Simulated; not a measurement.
**A faulty run on liquid ethylene carbonate at 313 K (180 atoms)**

Program: an electronic-structure code. The cell: 54 O, 54 C and 72 H.

File input.yaml:

```yaml
crystal:
  lattice:
    - [12.58353, 0.0, 0.0]
    - [0.0, 12.58353, 0.0]
    - [0.0, 0.0, 12.58353]
  atoms:
    - { symbol: O, position: [0.44204, 0.61432, 0.75984] }
    - { symbol: C, position: [0.41556, 0.63417, 0.85116] }
    - { symbol: O, position: [0.48783, 0.63819, 0.93143] }
    - { symbol: C, position: [0.4368, 0.68782, 0.01665] }
    - { symbol: C, position: [0.32432, 0.65547, 0.99677] }
    - { symbol: O, position: [0.31877, 0.66785, 0.88692] }
    - { symbol: H, position: [0.4513, 0.7696, 0.0156] }
    - { symbol: H, position: [0.45706, 0.65878, 0.09402] }
    - { symbol: H, position: [0.26542, 0.71163, 0.02908] }
    - { symbol: H, position: [0.3085, 0.578, 0.02099] }
    - { symbol: O, position: [0.65234, 0.60761, 0.62049] }
    - { symbol: C, position: [0.64001, 0.54536, 0.69165] }
    - { symbol: O, position: [0.65131, 0.57102, 0.79256] }
    - { symbol: C, position: [0.67844, 0.47258, 0.84593] }
    - { symbol: C, position: [0.62041, 0.39385, 0.78278] }
    - { symbol: O, position: [0.61473, 0.44116, 0.67689] }
    - { symbol: H, position: [0.64077, 0.47724, 0.92576] }
    - { symbol: H, position: [0.76173, 0.46401, 0.8471] }
    [... 156 atom lines left out ...]
    - { symbol: C, position: [0.15439, 0.67313, 0.46399] }
    - { symbol: O, position: [0.17308, 0.60096, 0.38131] }
    - { symbol: H, position: [0.11062, 0.79947, 0.37728] }
    - { symbol: H, position: [0.20063, 0.83419, 0.47455] }
    - { symbol: H, position: [0.06816, 0.66656, 0.48935] }
    - { symbol: H, position: [0.20996, 0.65004, 0.52486] }
kpoints:
  mp_grid: { grid: [1, 1, 1] }
hamiltonian:
  xc: pbe
  dispersion: d4
scf:
  occupations: { method: fixed }
  eigensolver: { kind: { support_functions: { accuracy: low, radius: "4 eV" } } }
  max_iter: 100
output:
  forces: true
```

The run is started by

```sh
> dft run input.yaml --threads 8 --pin off --max-ram 15872MiB --backend cpu --events-out ev --progress --plain --runs-dir out
```

Output:

```text
Error: YAML parse error: error: line 194 column 70: expected [length], got [energy] (`eV`)
   --> <input>:194:66
    |
192 | …
193 | …upations: { method: fixed }
194 | …ensolver: { kind: { support_functions: { accuracy: low, radius: "4 eV" } } }
    |                                                                  ^ expected [length], got [energy] (`eV`)
195 | …_iter: 100
196 | …t:
    |
```

Elapsed: 0.02 s, on 8 threads of AMD EPYC 9R45, shared host; peak memory 0.031 GiB.

What is at fault here, and what would mend it?

A radius in the wrong unit: support_functions.accuracy = "low" and support_functions.radius = "4 eV".

The fix is to give the radius as a length.

The program refused it before any cycle.

[Logs are printed without paths, hosts, clocks, repeated set-up lines and the standing remarks that a program may print on its own settings, such as how far it seeks lower states.]

[Hosts, paths, dates, database ids (printed as entryN), source tags and the programs' standing remarks are cut or masked in the printed files.]
